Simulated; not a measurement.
**Relaxing random alloy of the tetragonal HfO2 with Si on Hf sites line, x = 0.0625 (96 atoms)**

How does random alloy of the tetragonal HfO2 with Si on Hf sites line, x = 0.0625 (96 atoms) relax, and what do bonds, charges and levels look like afterwards?

Program: an electronic-structure code. Level of theory: Kohn-Sham DFT, PBE, PAW (set soft_2), plane waves. Results are calculated unless marked as measured.

## Step 1: Starting point

The cell holds 96 atoms: 30 Hf, 64 O and 2 Si. Its edges and angles: a = 10.109 Å, b = 10.109 Å, c = 10.414 Å, α = 90.0°, β = 90.0°, γ = 90.0°. It derives from HfO2 (tetragonal HfO2 with Si on Hf sites) and SiO2, repeated 2×2×2. Tetragonal HfO2 with Si on Hf sites: 96 atoms, 2 of 32 Hf sites given to Si at random, cell and internal coordinates interpolated linearly between the end members (Vegard's rule); not relaxed, displaced by a Gaussian of 0.02 Å. Lattice constants are starting values near those of PBE.

Limits known from the start: The host structure and its lattice constant were typed by rule, without a check against the phase diagram. The levels lack spin–orbit coupling, which is large for the heavy elements here.

## Step 2: Single point at the start

A single point comes first, to see the forces before anything moves.

Contents of input.yaml:

```yaml
crystal:
  lattice:
    - [10.10927, 0.0, 0.0]
    - [0.0, 10.10927, 0.0]
    - [0.0, 0.0, 10.41387]
  atoms:
    - { symbol: Hf, position: [0.25321, 0.37379, 0.12399] }
    - { symbol: Hf, position: [0.24788, 0.12671, 0.37058] }
    - { symbol: O, position: [0.12845, 0.99849, 0.02561] }
    - { symbol: O, position: [0.12451, 0.00289, 0.27104] }
    - { symbol: O, position: [0.37436, 0.99924, 0.47718] }
    - { symbol: O, position: [0.37282, 0.99966, 0.22331] }
    - { symbol: Hf, position: [8.0e-05, 0.12615, 0.12289] }
    - { symbol: Hf, position: [0.00226, 0.37678, 0.37597] }
    - { symbol: O, position: [0.37678, 0.24865, 0.02476] }
    - { symbol: O, position: [0.37315, 0.24947, 0.27602] }
    - { symbol: O, position: [0.12363, 0.24922, 0.47368] }
    - { symbol: O, position: [0.12333, 0.24867, 0.22498] }
    - { symbol: Si, position: [0.24779, 0.37546, 0.62819] }
    - { symbol: Hf, position: [0.25147, 0.12462, 0.8733] }
    - { symbol: O, position: [0.12352, 0.00335, 0.5251] }
    - { symbol: O, position: [0.12374, 0.00038, 0.77903] }
    - { symbol: O, position: [0.37524, 0.00122, 0.97558] }
    - { symbol: O, position: [0.3743, 0.99774, 0.72433] }
    - { symbol: Hf, position: [0.99959, 0.12616, 0.62661] }
    - { symbol: Hf, position: [0.00184, 0.37557, 0.8767] }
    - { symbol: O, position: [0.37351, 0.25248, 0.52599] }
    - { symbol: O, position: [0.37441, 0.25097, 0.77485] }
    - { symbol: O, position: [0.12724, 0.25301, 0.9792] }
    - { symbol: O, position: [0.12224, 0.24714, 0.72403] }
    - { symbol: Hf, position: [0.25032, 0.87673, 0.12561] }
    - { symbol: Hf, position: [0.246, 0.62439, 0.37659] }
    - { symbol: O, position: [0.12546, 0.50151, 0.02457] }
    - { symbol: O, position: [0.1246, 0.50037, 0.27579] }
    - { symbol: O, position: [0.37539, 0.50024, 0.47371] }
    - { symbol: O, position: [0.37575, 0.50024, 0.22717] }
    - { symbol: Hf, position: [0.00237, 0.62537, 0.12428] }
    - { symbol: Hf, position: [0.99874, 0.87584, 0.37515] }
    - { symbol: O, position: [0.37432, 0.75009, 0.02381] }
    - { symbol: O, position: [0.37638, 0.74912, 0.27735] }
    - { symbol: O, position: [0.1258, 0.75117, 0.4729] }
    - { symbol: O, position: [0.12534, 0.75147, 0.22317] }
    - { symbol: Hf, position: [0.24947, 0.87506, 0.62236] }
    - { symbol: Hf, position: [0.25062, 0.62667, 0.87335] }
    - { symbol: O, position: [0.12569, 0.4974, 0.52493] }
    - { symbol: O, position: [0.1218, 0.50222, 0.77579] }
    - { symbol: O, position: [0.37495, 0.49847, 0.97745] }
    - { symbol: O, position: [0.37889, 0.49632, 0.72737] }
    - { symbol: Hf, position: [0.00322, 0.62567, 0.6227] }
    - { symbol: Hf, position: [0.00171, 0.87464, 0.87384] }
    - { symbol: O, position: [0.37257, 0.75109, 0.52652] }
    - { symbol: O, position: [0.37377, 0.75103, 0.7728] }
    - { symbol: O, position: [0.12659, 0.75009, 0.97464] }
    - { symbol: O, position: [0.1248, 0.75172, 0.72644] }
    - { symbol: Hf, position: [0.75105, 0.37527, 0.12515] }
    - { symbol: Hf, position: [0.75122, 0.12546, 0.37631] }
    - { symbol: O, position: [0.62439, 0.99518, 0.027] }
    - { symbol: O, position: [0.62933, 0.00087, 0.27481] }
    - { symbol: O, position: [0.87473, 0.99976, 0.47503] }
    - { symbol: O, position: [0.87278, 0.99898, 0.22309] }
    - { symbol: Hf, position: [0.50049, 0.12441, 0.12595] }
    - { symbol: Hf, position: [0.49965, 0.37695, 0.37541] }
    - { symbol: O, position: [0.87933, 0.24625, 0.02376] }
    - { symbol: O, position: [0.87678, 0.255, 0.27452] }
    - { symbol: O, position: [0.62509, 0.24955, 0.47756] }
    - { symbol: O, position: [0.62443, 0.25135, 0.22439] }
    - { symbol: Hf, position: [0.74748, 0.37562, 0.62597] }
    - { symbol: Hf, position: [0.75256, 0.12478, 0.87381] }
    - { symbol: O, position: [0.62611, 0.00048, 0.52554] }
    - { symbol: O, position: [0.62486, 0.0023, 0.77571] }
    - { symbol: O, position: [0.87877, 0.0022, 0.97627] }
    - { symbol: O, position: [0.87178, 0.00119, 0.72581] }
    - { symbol: Hf, position: [0.5016, 0.12707, 0.62423] }
    - { symbol: Hf, position: [0.50163, 0.37389, 0.87875] }
    - { symbol: O, position: [0.87236, 0.24652, 0.52183] }
    - { symbol: O, position: [0.87324, 0.24779, 0.77876] }
    - { symbol: O, position: [0.62435, 0.24734, 0.97714] }
    - { symbol: O, position: [0.62384, 0.24755, 0.72668] }
    - { symbol: Hf, position: [0.75123, 0.87414, 0.1277] }
    - { symbol: Hf, position: [0.75026, 0.6282, 0.37597] }
    - { symbol: O, position: [0.62808, 0.50022, 0.02266] }
    - { symbol: O, position: [0.62985, 0.49892, 0.27462] }
    - { symbol: O, position: [0.87361, 0.4996, 0.47547] }
    - { symbol: O, position: [0.8754, 0.50131, 0.22844] }
    [... 12 atom lines left out ...]
    - { symbol: Hf, position: [0.50165, 0.62805, 0.62646] }
    - { symbol: Hf, position: [0.50175, 0.87326, 0.87333] }
    - { symbol: O, position: [0.87215, 0.75244, 0.52451] }
    - { symbol: O, position: [0.87777, 0.74845, 0.77416] }
    - { symbol: O, position: [0.62519, 0.75182, 0.97512] }
    - { symbol: O, position: [0.62542, 0.75003, 0.72534] }
kpoints:
  mp_grid: { grid: [2, 2, 2] }
hamiltonian:
  xc: pbe
scf:
  occupations: { method: fermi_dirac, width: 0.025 }
output:
  forces: true
```

Launch:

```console
> dft run input.yaml --threads 5 --pin off --max-ram 76800MiB --backend cuda --events-out ev --progress --plain --runs-dir out
```

Numbers of over 12 decimals in the logs are rounded to 6 here.

The log of the run:

```text
Engine: dft, x86_64-unknown-linux-gnu
Pseudopotentials: kind: paw
Pseudopotential: Hf, paw, valence charge 26, recommended cutoff 420 eV (normal), Hf.paw
Pseudopotential: O, paw, valence charge 6, recommended cutoff 420 eV (normal), O.paw
Pseudopotential: Si, paw, valence charge 4, recommended cutoff 420 eV (normal), Si.paw
[... 5 lines on functional and potentials left out ...]
concurrent solve slots: 4 of 5 are kept, ahead of what memory takes: no pass of the eigensolver takes more rounds on 4
device memory: the entry about to start is reckoned to put 18.1 GiB on a device that reports 53.1 GiB free
GPU FFT provider: cuFFT
GPU libraries: cuBLAS 13.8.2, cuFFT 12.4.0, cuSOLVER 12.3.4
Crystal: 96 atoms, lattice volume = 1064.270 Å³
Basis set: ecut = 420 eV, 20863 PW (Γ), exchange–correlation on 144×144×144 points (8 copies of the dense FFT grid, shifted against one another)
Bands: 682, of which v1, the nominal top of the filled ones, is band 586 counted from 1 (585 counted from 0)
Symmetry: 1 space group operations
Space group: P1 (ITA 1), of the structure as read, at distance tolerance 1.0e-4 Å
k-points: 8
[... 7 lines on functional and potentials left out ...]
Initial density: superposition of atomic densities (neutral atoms: chi_scale 0, normalization atom), corrected by the library's trained network
Initial wavefunctions: pseudopotential atomic-orbital guess
GPU buffer pool allocated for 373248 grid points (all kernels)
GPU transforms: local potential and band sums: pruned to the plane-wave sphere, on 72×72×72
Functional: x = pbe(κ = 0.804, μ = 0.219515), c = pbe(β = 0.066725)
SCF iter   1: F=—  HF=-509382.860032 eV  |F-HF|=—  |Δ(HF+E_count)|=         —  Δρ=5.02e-3  dr2=4.34e-1  ethr=1.77e-3  ⟨swp⟩=5.4  Hψ=16318  notcnv=0  defer=438
preconditioner: auto → Resta (q_TF=auto, 2.772 Å⁻¹)  ε∞=5.7  [insulator: Δε(μ)=2.702 eV  Ē_g=17.485 eV  σ=0.025 eV  W_gap=1.00  n_scr=380 (ndim 8)  ℏωp=38.0 eV  f_vac=0.057  D(μ)=0.00/eV (n_scr^D=0)  ε∞_Penn≈5.7]
SCF iter   2: F=—  HF=-509382.795860 eV  |F-HF|=—  |Δ(HF+E_count)|=   6.42e-2  Δρ=2.68e-3  dr2=1.03e-1  ethr=3.70e-5  ⟨swp⟩=2.0  Hψ=8393  notcnv=0  defer=726
SCF iter   3: F=—  HF=-509382.784545 eV  |F-HF|=—  |Δ(HF+E_count)|=   1.13e-2  Δρ=1.24e-3  dr2=2.37e-2  ethr=8.75e-6  ⟨swp⟩=2.8  Hψ=8486  notcnv=0  defer=710
automatic band count: iteration 3 solves 680 bands in place of 682: the levels show a gap, and the empty bands left out lie too high to hold charge; the band table lists the bands solved (type scf.n_extra_bands for more)
SCF iter   4: F=—  HF=-509382.775109 eV  |F-HF|=—  |Δ(HF+E_count)|=   9.44e-3  Δρ=3.66e-4  dr2=1.46e-3  ethr=2.03e-6  ⟨swp⟩=2.0  Hψ=8469  notcnv=0  defer=710
SCF iter   5: F=—  HF=-509382.773602 eV  |F-HF|=—  |Δ(HF+E_count)|=   1.51e-3  Δρ=2.46e-4  dr2=5.38e-4  ethr=1.24e-7  ⟨swp⟩=2.0  Hψ=9806  notcnv=0  defer=706
SCF iter   6: F=—  HF=-509382.773488 eV  |F-HF|=—  |Δ(HF+E_count)|=   1.14e-4  Δρ=5.12e-5  dr2=2.62e-5  ethr=4.59e-8  ⟨swp⟩=2.0  Hψ=8459  notcnv=0  defer=706
SCF iter   7: F=—  HF=-509382.780760 eV  |F-HF|=—  |Δ(HF+E_count)|=   7.27e-3  Δρ=2.29e-5  dr2=5.55e-6  ethr=2.23e-9  ⟨swp⟩=2.0  Hψ=9509  notcnv=0  defer=706
SCF iter   8: F=—  HF=-509382.780762 eV  |F-HF|=—  |Δ(HF+E_count)|=   2.54e-6  Δρ=1.60e-5  dr2=2.46e-6  ethr=4.73e-10  ⟨swp⟩=2.0  Hψ=9411  notcnv=0  defer=706
SCF iter   9: F=—  HF=-509382.780762 eV  |F-HF|=—  |Δ(HF+E_count)|=   3.22e-7  Δρ=3.71e-6  dr2=1.74e-7  ethr=2.10e-10  ⟨swp⟩=2.0  Hψ=9379  notcnv=0  defer=706
SCF iter  10: F=-509382.780762 eV  HF=-509382.780762 eV  |F-HF|=2.78e-8  |Δ(HF+E_count)|=   1.80e-7  Δρ=2.29e-6  dr2=4.85e-8  ethr=8.53e-12  ⟨swp⟩=4.5  Hψ=18829  notcnv=0
SCF 1 converged in 10 iterations: F = -509382.780762 eV  dr2 = 4.85e-8
  greatest PAW one-centre occupation: 0.999 electrons in one spin orbital (limit 2), on the Hf atom at site 6 (counted from 0), in its partial waves of l = 0
SCF converged after 10 iterations
Free energy (F): -509382.780762 eV
Harris-Foulkes:  -509382.780762 eV  (|F-HF|=2.78e-8)
Internal energy: -509382.780762 eV  (E = F + TS)
E sigma→0 (E₀):  -509382.780762 eV
Fermi energy:    15.690176 eV
--- Per-component energies (eV) ---
  E_band       = 706.577310
  E_kinetic    = 23948.648641
  E_local      = -184060.482719  (includes V_loc(G=0)·N_el)
  E_nonlocal   = -34176.664807
  E_hartree    = 84319.721665
  E_xc         = -13840.435175
  E_vxc        = -14117.438415  (∫ρ·V_xc dr)
  E_paw        = -218952.386431  (= ΣΔE_a)
  E_vpaw       = 40472.916157  (= ΣTr[D̂ρ^β])
  E_aug_tail   = 0.159850  (compensation charges beyond the density's cutoff)
  E_ewald      = -166621.341787
  E_smearing   = -0.000000  (= −TS)
  E_closure    = 0.000000  (closes the sum)
  Σ components = -509382.780762   (vs F -509382.780762, Δ=0.00e0)
--- Forces (eV/Å), atoms counted from 1 ---
  atom   1  Hf    -0.44849319    -0.05878547     0.19881092
  atom   2  Hf    -0.20842596    -0.16847107     0.81412254
  atom   3  O     -0.42548557     0.44633892    -0.16434790
  atom   4  O     -0.33130453    -0.59286453     0.57113594
  atom   5  O      0.02802345     0.22748755    -0.60447614
  atom   6  O      0.52689870     0.21302620     0.46107996
  atom   7  Hf     0.24818114    -0.72892307     0.35759681
  atom   8  Hf    -0.63172835    -0.47122147    -0.11757744
  atom   9  O     -0.08398984     0.24877857     0.12387633
  atom  10  O      0.40302228     0.28502839    -0.22457985
  atom  11  O      0.13789663     0.11997748     0.29807635
  atom  12  O      0.62044004     0.55509615    -0.06137479
  atom  13  Si     0.59269040    -0.34191543    -0.20963604
  atom  14  Hf     0.24014217    -0.02437473     0.45920293
[...]
atom  95  O      1.95934163    -2.38128472    -1.46717350
  atom  96  O      0.06090176     0.10638716     0.55195024
  max |Σ_I F_I| component: 3.50e-5 eV/Å
```

The job ended after 6 s (1 × NVIDIA H100 80GB HBM3 with 5 threads of AMD EPYC 7R13 (Zen 3), shared host; peak memory 1.4 GiB).

Reading the cycles: dr2 is the Hartree energy of the density residual (eV), the measure of convergence; HF is the Harris–Foulkes estimate of the energy, which meets the free energy F at convergence.

That memory is the host's; the program planned up to 18.1 GiB on the GPU.

Read from the output:

```yaml
free_energy: -509382.7808 eV
free_energy_per_atom: -5306.0706 eV/atom
scf_cycles: 10
r_m_s_force_component: 0.6232 eV/Å
longest_force: 3.483 eV/Å
fermi_energy: 15.69 eV
```

The r.m.s. force component of 0.62 eV/Å sets the starting point.

Neighbours are counted within 2.82 Å (O-Hf), 2.16 Å (O-Si).

Length of the force by element and coordination:

| element | coordination | atoms | mean length of the force (eV/Å) | spread | least | most |
| --- | --- | --- | --- | --- | --- | --- |
| Hf | all | 30 | 0.752 | 0.317 | 0.195 | 1.70 |
| O | all | 64 | 0.845 | 0.842 | 0.142 | 3.48 |
| O | 3 | 8 | 0.404 | 0.221 | 0.168 | 0.876 |
| O | 4 | 56 | 0.908 | 0.878 | 0.142 | 3.48 |
| Si | all | 2 | 0.625 | 0.0905 | 0.535 | 0.716 |

(Part 1 of 4 ends here.)

[Logs are printed without paths, hosts, clocks, repeated set-up lines and the standing remarks that a program may print on its own settings, such as how far it seeks lower states.]

[Hosts, paths, dates, database ids (printed as entryN), source tags and the programs' standing remarks are cut or masked in the printed files.]
